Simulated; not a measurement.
# SnO (model cell, started as wurtzite): following an unstable mode, part 2 of 2

Wanted: the energy along a soft mode of SnO (model cell, started as wurtzite) and the structure at the end.

DFT PBEsol, scalar-relativistic, plane waves, PAW.

So far, highest frequency on the path or at a solved wavevector (cm⁻¹): step 2 (response at finite wavevector) 390. Also lowest frequency on the path (cm⁻¹): step 2 -287.

The structure was built from a prototype and need not be the compound's stable phase.

## Step 5: Energy along the mode, all amplitudes (two of the runs are shown above)

An imaginary frequency means negative curvature, so the energy should fall and then rise again as anharmonic terms take over.

This step gave:

- depth at the lowest point sampled: 73.51 meV/atom
- largest atomic shift at that point: 0.32 Å

Table of energy from the parent by largest shift of an atom, one sign:

```csv
"largest shift of an atom, one sign (Å)",energy from the parent (meV/atom)
0.000,0
0.040,-1.93
0.080,-7.51
0.140,-21.6
0.220,-46.4
0.320,-73.5
0.450,-60.3
0.600,130
```

Displacement at unit largest shift by atom:

```
atom  x (Å)  y (Å)  z (Å)  size
 Sn1  -0.02  -0.01   0.00  0.02
 Sn2   0.00   0.02   0.00  0.02
 Sn3   0.02  -0.01   0.00  0.02
 Sn4   0.00  -0.02   0.00  0.02
 Sn5   0.02   0.01   0.00  0.02
 Sn6  -0.02   0.01   0.00  0.02
  O7  -0.87  -0.50   0.00  1.00
  O8   0.00   1.00   0.00  1.00
  O9   0.87  -0.50   0.00  1.00
 O10   0.00  -1.00   0.00  1.00
 O11   0.87   0.50   0.00  1.00
 O12  -0.87   0.50   0.00  1.00
```

The lowest of the steps tried is at 0.32 Å, 73.5 meV/atom below the parent; the bottom of the well need not coincide with a step.

## Step 6: Relaxation from the frozen mode

Starting from the lowest point found, all atoms and the cell are let go, so that strain and other modes of the same symmetry can join in.

input.yaml

```yaml
crystal:
  lattice:
    - [0.0, 0.0, 5.3898076816]
    - [6.1306930265, 3.5395634182, 0.0]
    - [-5.3252e-06, 7.0791176129, 0.0]
  atoms:
    - { symbol: Sn, position: [0.9836844616, 0.999163411, 0.3333333357] }
    - { symbol: Sn, position: [0.9836844616, 0.333333331, 0.6675032556] }
    - { symbol: Sn, position: [0.9836844679, 0.6675032276, 0.9991634087] }
    - { symbol: Sn, position: [0.4836844616, 0.3333333357, 0.999163411] }
    - { symbol: Sn, position: [0.4836844616, 0.6675032556, 0.333333331] }
    - { symbol: Sn, position: [0.4836844679, -0.0008365609, 0.667503258] }
    - { symbol: O, position: [0.3913156603, 0.9547967316, 0.3333342586] }
    - { symbol: O, position: [0.3913156603, 0.333332408, 0.7118699351] }
    - { symbol: O, position: [0.3913152882, 0.7118692206, 0.9547958063] }
    - { symbol: O, position: [0.8913156603, 0.3333342586, 0.9547967316] }
    - { symbol: O, position: [0.8913156603, 0.7118699351, 0.333332408] }
    - { symbol: O, position: [0.8913152882, -0.0452025539, 0.7118708604] }
kpoints:
  mp_grid: { grid: [6, 6, 6] }
hamiltonian:
  xc: pbesol
scf:
  occupations: { method: fixed }
output:
  forces: true
  stress: true
  eigenvalues: true
relax:
  adjacent_minimum: "off"
  f_tol: 0.002
  max_steps: 120
  cell: { stress_tol: 0.03 }
```

Launch:

```
$ dft run input.yaml --threads 4 --pin off --max-ram 7168MiB --backend cpu --events-out ev --progress --plain --runs-dir out
```

Numbers of over 12 decimals in the logs are rounded to 6 here.

Log:

```text
[...]
Crystal: 12 atoms, lattice volume = 233.917 Å³
Basis set: ecut = 420 eV, 4585 PW (Γ), exchange–correlation on 80×96×96 points (8 copies of the dense FFT grid, shifted against one another)
Bands: 72, of which v1, the nominal top of the filled ones, is band 60 counted from 1 (59 counted from 0)
Symmetry: 12 space group operations
[...]
k-points: 28 of 216 (time reversal used)
[...]
SCF iter   1: F=—  HF=-39059.917113 eV  |F-HF|=—  |Δ(HF+E_count)|=         —  Δρ=1.80e-2  dr2=7.31e-1  ethr=1.77e-3  ⟨swp⟩=5.0  Hψ=6462  notcnv=0  defer=246
[...]
SCF iter   8: F=-39059.769349 eV  HF=-39059.769349 eV  |F-HF|=1.08e-9  |Δ(HF+E_count)|=   1.50e-7  Δρ=1.79e-6  dr2=1.08e-8  ethr=8.33e-11  ⟨swp⟩=12.0  Hψ=9725  notcnv=0
SCF 1 converged in 8 iterations: F = -39059.769349 eV  dr2 = 1.08e-8
[...]
relax step   1: F+E_penalty+E_count = -39059.76934943 eV  Δ(F+E_penalty+E_count) = +0.000e0 eV  max|allowed force component| = 7.119e-1 eV/Å  Δτ_max = 0.0000 Å  P = +1.185 GPa  Ω = 233.917 Å³  (8 SCF iters, dr2 threshold 1.00e-7 eV, accepted)
Crystal: 12 atoms, lattice volume = 234.299 Å³
Basis set: ecut = 420 eV, 4571 PW (Γ), exchange–correlation on 80×96×96 points (8 copies of the dense FFT grid, shifted against one another)
[...]
iter 1 solved again at ethr=1.71e-3 eV; its pass at ethr=3.10e-3 eV (dr2=2.05e0 eV) is discarded
[...]
SCF iter   7: F=-39060.338971 eV  HF=-39060.338970 eV  |F-HF|=7.26e-7  |Δ(HF+E_count)|=   1.90e-5  Δρ=1.77e-5  dr2=1.01e-6  ethr=1.00e-9  ⟨swp⟩=12.8  Hψ=12601  notcnv=0
SCF 2 converged in 7 iterations: F = -39060.338971 eV  dr2 = 1.01e-6
[...]
relax step   2: F+E_penalty+E_count = -39060.33897072 eV  Δ(F+E_penalty+E_count) = -5.696e-1 eV  max|allowed force component| = 7.265e-1 eV/Å  Δτ_max = 0.1907 Å  P = -4.600 GPa  Ω = 234.299 Å³  energy of the carried Pulay correction = -9.475e-4 eV  (7 SCF iters, dr2 threshold 1.20e-6 eV, accepted)
Crystal: 12 atoms, lattice volume = 224.831 Å³
Basis set: ecut = 420 eV, 4415 PW (Γ), exchange–correlation on 80×96×96 points (8 copies of the dense FFT grid, shifted against one another)
[...]
SCF iter   7: F=-39060.555288 eV  HF=-39060.555288 eV  |F-HF|=1.51e-7  |Δ(HF+E_count)|=   3.99e-6  Δρ=4.79e-6  dr2=7.09e-8  ethr=1.00e-9  ⟨swp⟩=12.6  Hψ=10735  notcnv=0
SCF 3 converged in 7 iterations: F = -39060.555288 eV  dr2 = 7.09e-8
[...]
relax step   3: F+E_penalty+E_count = -39060.55528769 eV  Δ(F+E_penalty+E_count) = -2.163e-1 eV  max|allowed force component| = 2.744e-1 eV/Å  Δτ_max = 0.0312 Å  P = -0.641 GPa  Ω = 224.831 Å³  energy of the carried Pulay correction = +2.301e-2 eV  (7 SCF iters, dr2 threshold 1.20e-6 eV, accepted)
[... from here on, the SCF cycles and remarks between the steps are left out ...]
relax step   4: F+E_penalty+E_count = -39060.63899428 eV  Δ(F+E_penalty+E_count) = -8.371e-2 eV  max|allowed force component| = 2.122e-1 eV/Å  Δτ_max = 0.0355 Å  P = +0.080 GPa  Ω = 222.938 Å³  energy of the carried Pulay correction = +2.791e-2 eV  (6 SCF iters, dr2 threshold 1.20e-6 eV, accepted)
relax step   5: F+E_penalty+E_count = -39060.71737808 eV  Δ(F+E_penalty+E_count) = -7.838e-2 eV  max|allowed force component| = 5.747e-2 eV/Å  Δτ_max = 0.0739 Å  P = +0.041 GPa  Ω = 228.563 Å³  energy of the carried Pulay correction = +1.345e-2 eV  (6 SCF iters, dr2 threshold 1.20e-6 eV, accepted)
relax step   6: F+E_penalty+E_count = -39060.71332236 eV  Δ(F+E_penalty+E_count) = +4.056e-3 eV  max|allowed force component| = 1.417e-1 eV/Å  Δτ_max = 0.0224 Å  P = -0.657 GPa  Ω = 229.164 Å³  energy of the carried Pulay correction = +1.192e-2 eV  (7 SCF iters, dr2 threshold 2.06e-7 eV, rejected (line search))
relax step   7: F+E_penalty+E_count = -39060.72130548 eV  Δ(F+E_penalty+E_count) = -3.927e-3 eV  max|allowed force component| = 1.222e-2 eV/Å  Δτ_max = 0.0112 Å  P = +0.004 GPa  Ω = 228.183 Å³  energy of the carried Pulay correction = +1.441e-2 eV  (9 SCF iters, accepted)
relax step   8: F+E_penalty+E_count = -39060.72166726 eV  Δ(F+E_penalty+E_count) = -3.618e-4 eV  max|allowed force component| = 4.820e-4 eV/Å  Δτ_max = 0.0023 Å  P = -0.005 GPa  Ω = 228.091 Å³  energy of the carried Pulay correction = +1.465e-2 eV  (6 SCF iters, dr2 threshold 9.33e-9 eV, accepted)
relax step   9: F+E_penalty+E_count = -39060.70853866 eV  Δ(F+E_penalty+E_count) = +1.313e-2 eV  max|allowed force component| = 2.282e-4 eV/Å  Δτ_max = 0.0000 Å  P = -0.083 GPa  Ω = 228.091 Å³  stress off target by 9.55e-2 GPa  SCF on the basis re-selected at this cell (its energy is not comparable with the rows above)  (6 SCF iters)
relax step  10: F+E_penalty+E_count = -39060.71020506 eV  Δ(F+E_penalty+E_count) = -1.666e-3 eV  max|allowed force component| = 2.075e-2 eV/Å  Δτ_max = 0.0015 Å  P = +0.096 GPa  Ω = 227.472 Å³  energy of the carried Pulay correction = +1.595e-3 eV  (6 SCF iters, dr2 threshold 2.28e-8 eV, accepted)
relax step  11: F+E_penalty+E_count = -39060.71005147 eV  Δ(F+E_penalty+E_count) = +1.536e-4 eV  max|allowed force component| = 7.130e-4 eV/Å  Δτ_max = 0.0009 Å  P = +0.002 GPa  Ω = 227.569 Å³  energy of the carried Pulay correction = +1.344e-3 eV  (6 SCF iters, dr2 threshold 2.69e-8 eV, accepted)
[...]
SCF iter   5: F=-39060.708725 eV  HF=-39060.708725 eV  |F-HF|=2.18e-11  |Δ(HF+E_count)|=  9.46e-11  Δρ=1.00e-7  dr2=3.63e-11  ethr=1.00e-12  ⟨swp⟩=12.2  Hψ=9689  notcnv=0
SCF 12 converged in 5 iterations: F = -39060.708725 eV  dr2 = 3.63e-11
relax step  12: F+E_penalty+E_count = -39060.70872526 eV  Δ(F+E_penalty+E_count) = +1.326e-3 eV  max|allowed force component| = 6.563e-4 eV/Å  Δτ_max = 0.0000 Å  P = -0.004 GPa  Ω = 227.569 Å³  stress off target by 8.08e-3 GPa  SCF on the basis re-selected at this cell (its energy is not comparable with the rows above)  (5 SCF iters)
[...]
SCF converged after 5 iterations
Free energy (F): -39060.708725 eV
[...]
Internal energy: -39060.708725 eV  (E = F + TS)
E sigma→0 (E₀):  -39060.708725 eV
Fermi energy:    8.178472 eV
[...]
--- Forces (eV/Å), atoms counted from 1 ---
  atom   1  Sn     0.00056835     0.00032814    -0.00020918
  atom   2  Sn     0.00000000    -0.00065627    -0.00020918
  atom   3  Sn    -0.00056835     0.00032814    -0.00020918
  atom   4  Sn    -0.00000000     0.00065627    -0.00020918
  atom   5  Sn    -0.00056835    -0.00032814    -0.00020918
  atom   6  Sn     0.00056835    -0.00032814    -0.00020918
  atom   7  O      0.00029676     0.00017134     0.00020928
  atom   8  O      0.00000000    -0.00034267     0.00020928
  atom   9  O     -0.00029676     0.00017133     0.00020928
  atom  10  O     -0.00000000     0.00034267     0.00020928
  atom  11  O     -0.00029676    -0.00017134     0.00020928
  atom  12  O      0.00029676    -0.00017133     0.00020928
  max |Σ_I F_I| component: 5.85e-7 eV/Å
--- Stress (GPa, compression-positive) ---
       -0.008079      -0.000000       0.000000
       -0.000000      -0.008079       0.000000
        0.000000       0.000000       0.005444
  P = ⅓ Tr σ = -0.0036 GPa (-0.036 kbar)
--- Band table (eV; the first three rows and the last of 28) ---
  k-point 0: bands = [... 56 lower, 7.5851, 7.5851, 7.8375, 7.8375, 9.0711, 9.7397, 10.4274, 10.4274, ... 8 higher]
  k-point 1: bands = [... 56 lower, 7.1596, 7.3023, 7.9845, 8.0775, 9.1398, 9.8406, 10.5259, 10.5802, ... 8 higher]
  k-point 2: bands = [... 56 lower, 7.0044, 7.0522, 8.0686, 8.0755, 9.3599, 10.0345, 10.7988, 10.8925, ... 8 higher]
  k-point 27: bands = [... 56 lower, 6.8936, 6.8936, 6.8936, 6.8936, 10.4958, 10.4958, 10.4958, 10.4958, ... 8 higher]
--- Relaxed structure (10 steps of the walk, 9 accepted, 2 SCFs on fresh bases) ---
  F+E_penalty+E_count = -39060.70872526 eV   max|allowed force component| = 6.563e-4 eV/Å   (the final SCF, on the basis selected at the relaxed cell)
  cell:  # Å, volume = 227.5686 Å³
    - [0, 0, 5.380568]
    - [6.052116, 3.494197, 0]
    - [-5.256942391182876e-6, 6.988385, 0]
  atoms:
    - { symbol: Sn, position: [1.003031, 1.025166, 0.333333] }
    - { symbol: Sn, position: [1.003031, 0.333333, 0.641501] }
    - { symbol: Sn, position: [1.003031, 0.641501, 1.025166] }
    - { symbol: Sn, position: [0.503031, 0.333333, 1.025166] }
    - { symbol: Sn, position: [0.503031, 0.641501, 0.333333] }
    - { symbol: Sn, position: [0.503031, 0.025166, 0.641501] }
    - { symbol: O, position: [0.371969, 0.919360, 0.333333] }
    - { symbol: O, position: [0.371969, 0.333333, 0.747307] }
    - { symbol: O, position: [0.371969, 0.747307, 0.919360] }
    - { symbol: O, position: [0.871969, 0.333333, 0.919360] }
    - { symbol: O, position: [0.871969, 0.747307, 0.333333] }
    - { symbol: O, position: [0.871969, -0.080640, 0.747307] }
```

It took 2.1 min on 4 threads of Arm Neoverse V2, shared host; peak memory 0.96 GiB; 8.2 min of CPU time.

The steps of the relaxation:

| step | energy less that of the first step (eV) | largest force component (eV/Å) | pressure (GPa) | volume (Å³) |
| --- | --- | --- | --- | --- |
| 1 | 0.0000 | 0.7119 | 1.18 | 233.92 |
| 2 | -0.5696 | 0.7265 | -4.60 | 234.30 |
| 3 | -0.7859 | 0.2744 | -0.64 | 224.83 |
| 4 | -0.8696 | 0.2122 | 0.08 | 222.94 |
| 5 | -0.9480 | 0.0575 | 0.04 | 228.56 |
| 6 | -0.9440 | 0.1417 | -0.66 | 229.16 |
| 7 | -0.9520 | 0.0122 | 0.00 | 228.18 |
| 8 | -0.9523 | 0.0005 | 0.00 | 228.09 |
| 9* | -0.9392 | 0.0002 | -0.08 | 228.09 |
| 10 | -0.9409 | 0.0208 | 0.10 | 227.47 |
| 11 | -0.9407 | 0.0007 | 0.00 | 227.57 |
| 12* | -0.9394 | 0.0007 | 0.00 | 227.57 |

Relaxation steps marked * repeat the geometry before them on a plane-wave basis chosen anew for their cell, so energy and pressure can jump there. Relaxation step 6 was tried and not accepted.

The run keeps the 12 symmetry operations that it works with, so distortions that break them were not tested.

```
     cell as run  before  after  change
           a (Å)   5.390  5.381  -0.2 %
           b (Å)   7.079  6.988  -1.3 %
           c (Å)   7.079  6.988  -1.3 %
volume (Å³/atom)   19.49  18.96  -2.7 %
```

The atoms that moved most (Å, as changes of fractional coordinates times the final cell):

```
atom      dx      dy      dz  length
 O10   0.000  -0.248  -0.104   0.269
  O8   0.000   0.248  -0.104   0.269
 O11   0.214   0.124  -0.104   0.269
  O7  -0.214  -0.124  -0.104   0.269
 O12  -0.214   0.124  -0.104   0.269
  O9   0.214  -0.124  -0.104   0.269
 Sn1   0.157   0.091   0.104   0.209
 Sn2   0.000  -0.182   0.104   0.209
```

Final coordinates:

```xyz
12
Lattice="0.0000 0.0000 5.3806 6.0521 3.4942 0.0000 0.0000 6.9884 0.0000" Properties=species:S:1:pos:R:3 pbc="T T T"
Sn    6.2044    5.9116    5.3969
Sn    2.0174    5.6478    5.3969
Sn    3.8824    9.4058    5.3969
Sn    2.0174    8.3290    2.7066
Sn    3.8824    4.5710    2.7066
Sn    0.1523    4.5710    2.7066
O     5.5641    5.5419    2.0014
O     2.0174    6.3872    2.0014
O     4.5228    9.0361    2.0014
O     2.0174    7.5896    4.6917
O     4.5228    4.9407    4.6917
O    -0.4880    4.9407    4.6917
```

This step gave:

| Property | Result |
| --- | --- |
| pressure | -0.003571 GPa |
| gap on the k-mesh | 0.8926 eV |
| volume per atom | 18.96 Å³ |

The distorted start has space group P6_3cm; the relaxation ends in P6_3cm.

## Step 7: What came out

| Property | Result |
| --- | --- |
| unstable mode of the parent | q = (0.333, 0.333, 0), 287i cm⁻¹ |
| depth at the lowest point sampled | 73.5 meV/atom |
| largest atomic shift at that point | 0.32 Å |
| space group reached (within 0.01 Å) | P6_3cm |
| energy gained over the parent (first relaxation, on the mesh of the frozen mode) | 152 meV/atom |
| volume per atom, phase reached | 19.0 Å³ |
| gap on the k-mesh, phase reached | 0.893 eV |

**Reading.** Along this mode the structure falls into P6_3cm, 152 meV/atom below the parent. At the parent's cell the well is 73.51 meV/atom deep on the steps tried, with its lowest point at a shift of 0.32 Å. Relaxing atoms and cell changes the gain by +78.28 meV/atom against the lowest step (energies at zero smearing). The modes of the phase reached were not computed on this path. Each path keeps the symmetry of its pattern, so a lower phase may lie along a pattern not tried. The program warns that the interpolation holds no quadrupole term, so branches close to Γ can be off in this crystal. Spin-orbit coupling is left out, which can matter for the heavy elements here. The starting cell was built on a prototype and not taken from a measurement, so the phase need not exist.

[Logs are printed without paths, hosts, clocks, repeated set-up lines and the standing remarks that a program may print on its own settings, such as how far it seeks lower states.]

[Hosts, paths, dates, database ids (printed as entryN), source tags and the programs' standing remarks are cut or masked in the printed files.]
